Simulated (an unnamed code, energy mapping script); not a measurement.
# CrTe in the zinc-blende structure: J from the energies of magnetic orders

How strongly do the moments of CrTe in the zinc-blende structure couple under LDA? The plan is to run several orders and fit a Heisenberg model.

Program: the unnamed code. Level of theory: LDA; plane waves, collinear spin, no spin–orbit coupling. Results are calculated unless marked as measured.

This is a report of a sequence of runs, with most program output left out.

In doubt: warnings of the run leave room for a lower electronic state (steps 3, 5, 7, 9), so energies may not be the lowest and differences between runs may mislead.

### Step 1. The structure

The structure is cubic, space group F-43m (No. 216). Conventional cell: a = 6.374 Å, b = 6.374 Å, c = 6.374 Å, α = 90.00°, β = 90.00°, γ = 90.00°. Nearest to Cr lie 4 Te at 2.76 Å. Nearest to Te lie 4 Cr at 2.76 Å. zincblende prototype, lattice guessed from radii. Farther neighbours and most contacts between anions are not listed.

Structure file:

```cif
data_structure
_symmetry_space_group_name_H-M 'F-43m'
_symmetry_Int_Tables_number 216
_cell_length_a 6.3741
_cell_length_b 6.3741
_cell_length_c 6.3741
_cell_angle_alpha 90.000
_cell_angle_beta 90.000
_cell_angle_gamma 90.000
_cell_volume 258.98
loop_
_atom_site_label
_atom_site_type_symbol
_atom_site_symmetry_multiplicity
_atom_site_Wyckoff_symbol
_atom_site_fract_x
_atom_site_fract_y
_atom_site_fract_z
_atom_site_occupancy
Cr1 Cr 4 a 0.00000 0.00000 0.00000 1
Te1 Te 4 d 0.25000 0.25000 0.75000 1
```

This cell was built for the study (zincblende prototype, lattice guessed from radii), not taken from an experiment; the compound need not form in this structure.

The cell was relaxed beforehand in the unnamed code under PBE with U = 3.5 eV on Cr d, ortho-atomic projectors, from parallel moments.

A plain semilocal functional is the cheapest rung. It tends to spread open shells too far.

### Step 2. Order 1: parallel, cell A of 4 atoms

Each cell gets its own parallel run on the same mesh, so that most of the mesh error cancels in the differences.

input.yaml reads:

```yaml
crystal:
  lattice:
    - [0.0, -3.18706341, -3.18706341]
    - [-3.18706341, 0.0, -3.18706341]
    - [3.18706341, 3.18706341, -6.37412682]
  atoms:
    - { symbol: Cr, position: [0.5, 0.5, 0.5], spin: 3.0 }
    - { symbol: Cr, position: [0.0, 0.0, 0.0], spin: 3.0 }
    - { symbol: Te, position: [0.125, 0.125, 0.625] }
    - { symbol: Te, position: [0.625, 0.625, 0.125] }
magnetization:
  spin_polarized: true
kpoints:
  mp_grid: { grid: [9, 9, 9] }
hamiltonian:
  xc: lda
scf:
  occupations: { method: fermi_dirac, width: 0.05 }
output:
  eigenvalues: true
```

On the command line:

```
$ dft run input.yaml --threads 4 --pin off --max-ram 8192MiB --backend cpu --events-out ev --progress --plain --runs-dir out
```

Run time: 39 s. Hardware: 4 threads of Intel Xeon at 2.70GHz, shared host; peak memory 0.9 GiB.

Spin moment in the sphere by atom:

```csv
atom,spin moment in the sphere (μB)
Cr1,3.65
Cr2,3.65
Te3,-0.13
Te4,-0.13
```

The run ends ferromagnetic.

### Step 3. Order 2: compensated +−, cell A of 4 atoms

This order reverses 6 of the 12 neighbours at 4.51 Å, 6 of the 6 neighbours at 6.37 Å and 12 of the 24 neighbours at 7.81 Å, counted for an average magnetic atom.

Changes to input.yaml since step 2:

```diff
@@ -7,3 +7,3 @@
     - { symbol: Cr, position: [0.5, 0.5, 0.5], spin: 3.0 }
-    - { symbol: Cr, position: [0.0, 0.0, 0.0], spin: 3.0 }
+    - { symbol: Cr, position: [0.0, 0.0, 0.0], spin: -3.0 }
     - { symbol: Te, position: [0.125, 0.125, 0.625] }
```

Wall time 24 s (4 threads); peak memory 0.83 GiB.

Spin moment in the sphere by atom:

```csv
atom,spin moment in the sphere (μB)
Cr1,3.51
Cr2,-3.51
Te3,-0.09
Te4,0.09
```

The run ends antiferromagnetic, 145.87 meV a magnetic atom above the parallel order of its cell (energies taken at zero occupation width, not the printed F).

### Step 4. Run 3 (parallel; cell B, 4 atoms)

A new cell needs its own zero of energy.

This run holds the same structure in another cell (c 7.807 → 6.374 Å, α 73.2 → 90.0°, β 73.2 → 90.0°, γ 60.0 → 90.0°).

input.yaml, the sections that differ from step 3:

```yaml
crystal:
  lattice:
    - [0.0, -3.18706341, -3.18706341]
    - [0.0, 3.18706341, -3.18706341]
    - [6.37412682, 0.0, 0.0]
  atoms:
    - { symbol: Cr, position: [0.5, 0.5, 0.5], spin: 3.0 }
    - { symbol: Cr, position: [0.0, 0.0, 0.0], spin: 3.0 }
    - { symbol: Te, position: [0.0, 0.5, 0.75] }
    - { symbol: Te, position: [0.5, 0.0, 0.25] }
kpoints:
  mp_grid: { grid: [8, 8, 6] }
# magnetization, hamiltonian, scf, output: as in step 3
```

Elapsed: 21 s, on 4 threads; peak memory 0.73 GiB; 69 s of CPU time.

The run ends ferromagnetic. For each magnetic atom its energy differs from the parallel run of the first cell by 0.86 meV, an error that one common reference would have brought in.

### Step 5. Order 4: compensated +−, cell B of 4 atoms

This order reverses 8 of the 12 neighbours at 4.51 Å, 0 of the 6 neighbours at 6.37 Å and 16 of the 24 neighbours at 7.81 Å, counted for an average magnetic atom.

Changes to input.yaml since step 4:

```diff
@@ -7,3 +7,3 @@
     - { symbol: Cr, position: [0.5, 0.5, 0.5], spin: 3.0 }
-    - { symbol: Cr, position: [0.0, 0.0, 0.0], spin: 3.0 }
+    - { symbol: Cr, position: [0.0, 0.0, 0.0], spin: -3.0 }
     - { symbol: Te, position: [0.0, 0.5, 0.75] }
```

Elapsed: 25 s, on 4 threads; peak memory 0.75 GiB.

The run ends antiferromagnetic, 199.11 meV a magnetic atom above the parallel order of its cell (energies taken at zero occupation width, not the printed F).

### Step 6. Run 5 (parallel; cell C, 6 atoms)

The parallel order again, as the reference for this cell.

input.yaml reads:

```yaml
crystal:
  lattice:
    - [0.0, 3.18706341, 3.18706341]
    - [-3.18706341, 0.0, -3.18706341]
    - [-6.37412682, -6.37412682, 6.37412682]
  atoms:
    - { symbol: Cr, position: [0.0, 0.0, 0.0], spin: 3.0 }
    - { symbol: Cr, position: [0.333333333, 0.666666667, 0.666666667], spin: 3.0 }
    - { symbol: Cr, position: [0.666666667, 0.333333333, 0.333333333], spin: 3.0 }
    - { symbol: Te, position: [0.333333333, 0.666666667, 0.916666667] }
    - { symbol: Te, position: [0.666666667, 0.333333333, 0.583333333] }
    - { symbol: Te, position: [0.0, 0.0, 0.25] }
magnetization:
  spin_polarized: true
kpoints:
  mp_grid: { grid: [9, 9, 4] }
hamiltonian:
  xc: lda
scf:
  occupations: { method: fermi_dirac, width: 0.05 }
output:
  eigenvalues: true
```

The job ended after 41 s (4 threads; peak memory 1 GiB).

The run ends ferromagnetic. For each magnetic atom its energy differs from the parallel run of the first cell by -0.38 meV, an error that one common reference would have brought in.

### Step 7. Uncompensated ++− start in cell C (6 atoms)

This order reverses 4 of the 12 neighbours at 4.51 Å, 4 of the 6 neighbours at 6.37 Å and 12 of the 24 neighbours at 7.81 Å, counted for an average magnetic atom.

Changes to input.yaml since step 6:

```diff
@@ -8,3 +8,3 @@
     - { symbol: Cr, position: [0.333333333, 0.666666667, 0.666666667], spin: 3.0 }
-    - { symbol: Cr, position: [0.666666667, 0.333333333, 0.333333333], spin: 3.0 }
+    - { symbol: Cr, position: [0.666666667, 0.333333333, 0.333333333], spin: -3.0 }
     - { symbol: Te, position: [0.333333333, 0.666666667, 0.916666667] }
```

Elapsed: 54 s, on 4 threads; peak memory 1 GiB.

The run ends ferrimagnetic, 88.38 meV a magnetic atom above the parallel order of its cell (energies taken at zero occupation width, not the printed F).

### Step 8. Parallel start in cell D (6 atoms)

This run holds the same structure in another cell (b 4.507 → 6.374 Å, c 11.040 → 7.807 Å, α 90.0 → 114.1°, β 90.0 → 106.8°, γ 120.0 → 90.0°).

input.yaml reads:

```yaml
crystal:
  lattice:
    - [0.0, -3.18706341, -3.18706341]
    - [-6.37412682, 0.0, 0.0]
    - [3.18706341, 6.37412682, -3.18706341]
  atoms:
    - { symbol: Cr, position: [0.666666667, 0.666666667, 0.333333333], spin: 3.0 }
    - { symbol: Cr, position: [0.333333333, 0.333333333, 0.666666667], spin: 3.0 }
    - { symbol: Cr, position: [0.0, 0.0, 0.0], spin: 3.0 }
    - { symbol: Te, position: [0.166666667, 0.416666667, 0.333333333] }
    - { symbol: Te, position: [0.833333333, 0.083333333, 0.666666667] }
    - { symbol: Te, position: [0.5, 0.75, 0.0] }
magnetization:
  spin_polarized: true
kpoints:
  mp_grid: { grid: [9, 9, 9] }
hamiltonian:
  xc: lda
scf:
  occupations: { method: fermi_dirac, width: 0.05 }
output:
  eigenvalues: true
```

It took 1.8 min on 4 threads; peak memory 2 GiB.

The run ends ferromagnetic. For each magnetic atom its energy differs from the parallel run of the first cell by 0.22 meV, an error that one common reference would have brought in.

### Step 9. Run 8 (uncompensated ++−; cell D, 6 atoms)

This order reverses 6.67 of the 12 neighbours at 4.51 Å, 2.67 of the 6 neighbours at 6.37 Å and 8 of the 24 neighbours at 7.81 Å, counted for an average magnetic atom.

Changes to input.yaml since step 8:

```diff
@@ -8,3 +8,3 @@
     - { symbol: Cr, position: [0.333333333, 0.333333333, 0.666666667], spin: 3.0 }
-    - { symbol: Cr, position: [0.0, 0.0, 0.0], spin: 3.0 }
+    - { symbol: Cr, position: [0.0, 0.0, 0.0], spin: -3.0 }
     - { symbol: Te, position: [0.166666667, 0.416666667, 0.333333333] }
```

The job ended after 2.3 min (4 threads; peak memory 2 GiB).

The run ends ferrimagnetic, 173.77 meV a magnetic atom above the parallel order of its cell (energies taken at zero occupation width, not the printed F).

### Step 10. The fit

Each energy difference is a sum of couplings weighted by the pairs that the order reverses. A few near shells are fitted to the differences by least squares. Energies are those extrapolated to zero occupation width, not the free energies F.

Energies from the parallel order of the same cell:

```csv
order,atoms,energy (meV a magnetic atom),moments (μB),moments kept as typed,"opposed neighbours at 4.51, 6.37, 7.81 Å"
parallel in cell A,4,0.00,3.65,yes,"0, 0, 0"
compensated +− in cell A,4,145.87,3.51,yes,"6, 6, 12"
parallel in cell B,4,0.00,3.65,yes,"0, 0, 0"
compensated +− in cell B,4,199.11,3.47,yes,"8, 0, 16"
parallel in cell C,6,0.00,3.65,yes,"0, 0, 0"
uncompensated ++− in cell C,6,88.38,3.55 to 3.57,yes,"4, 4, 12"
parallel in cell D,6,0.00,3.65,yes,"0, 0, 0"
uncompensated ++− in cell D,6,173.77,3.45 to 3.58,yes,"6.67, 2.67, 8"
```

The Heisenberg fit (each pair counts twice, positive J is ferromagnetic):

```csv
pair,distance (Å),neighbours,J (meV)
Cr–Cr,4.51,12,14.4
Cr–Cr,6.37,6,-0.329
Cr–Cr,7.81,24,-0.967
```

Adding the shell at 9.01 Å gives 14, -0.29, -1.0 and -0.10 meV and a mean-field temperature of 1132 K, an exact solve that tests nothing.

The script's first fit left out a shell that the energies need; these couplings, and the temperatures drawn from them, were computed anew from the same energies.

In mean field these couplings order at 1139 K, at q = 0 (the pattern repeats with the chemical cell).

### Step 11. Monte Carlo

Mean field ignores fluctuations and overstates the ordering temperature, so the model is also sampled. The heat capacity peaks where order sets in.

Classical unit spins with these couplings on 8×8×4 copies of a cell that holds the lowest order (512 spins), heat-bath sweeps, cooled from random directions, 300 sweeps to settle and 900 measured at each temperature.

```csv
T (K),order along the lowest pattern,net moment,heat capacity (k_B a spin)
137,0.94,0.94,1.16
254,0.89,0.89,1.35
372,0.83,0.83,0.99
489,0.77,0.77,1.49
606,0.69,0.69,1.52
724,0.57,0.57,1.73
783,0.48,0.48,2.27
900,0.23,0.23,1.47
1017,0.13,0.13,0.70
1135,0.10,0.10,0.45
1252,0.08,0.08,0.27
```

The smoothed heat capacity peaks at 788 K.

### Step 12. Against another level

The first set of orders, under PBE+U (3.5 eV), took 34 min of CPU time summed over its finished orders (seed run apart), these 27 min.

```csv
quantity,this set,first set
"J at 4.51 Å, meV",14.4,20.6
"J at 6.37 Å, meV",-0.329,0.152
"J at 7.81 Å, meV",-0.967,-0.979
"ordering temperature, mean field, K",1139,1734
"heat-capacity peak, Monte Carlo, K",788,1254
```

The coupling that led in the first set goes from 20.6 to 14.4 meV.

### Step 13. What came out

```
lowest order tried                    : parallel
largest fitted value, Cr–Cr at 4.51 Å : 14.4 meV
ordering temperature, mean field      : 1139 K
heat-capacity peak, Monte Carlo       : 788 K
```

What this shows: Of the orders tried, CrTe in the zinc-blende structure prefers parallel moments under LDA, and the heat capacity of the fitted model peaks near 788 K (Monte Carlo, classical spins). The coupling at 4.51 Å is 0.70 times that of the first set, at 0.79 times the CPU time. The largest fitted coupling is the Cr–Cr pair at 4.51 Å, ferromagnetic at 14 meV, across a ligand at about 109°. The orders also reverse pairs at 9.01 Å, which are not fitted, so the fitted values hold their part too. With 4 differences for 3 couplings the fit misses by 0.68 meV at most, a small part of the spread. In the fitted orders moments change by up to 5.5 % against the parallel run of the same cell, so the mapping is rough. Every order is gapless on its mesh at this level. In a metal exchange reaches farther, and a short model of fixed moments is less apt. Monte Carlo puts the peak at 0.69 of the mean-field temperature, since mean field leaves out fluctuations. In tests on simple cubic and body-centred models such peaks lay 5 to 6 % under the bulk value. The parallel order holds 4 μB a magnetic atom, spin 2; the common factor (S+1)/S would raise the classical 788 K to 1181 K, a correction that often overshoots. The cell was built from a prototype and relaxed; a distortion that needs a larger cell, or another structure that the compound may prefer, is not captured.

[Logs and program files are shortened in this print: banners, set-up blocks, solver, clock and traceback lines can be left out without a mark of their own.]

[Logs are printed without paths, hosts, clocks, repeated set-up lines and the standing remarks that a program may print on its own settings, such as how far it seeks lower states.]

[Hosts, paths, dates, database ids (printed as entryN), source tags and the programs' standing remarks are cut or masked in the printed files.]

[Where a cell is said to come from a database of computed structures, the database is the Materials Project.]
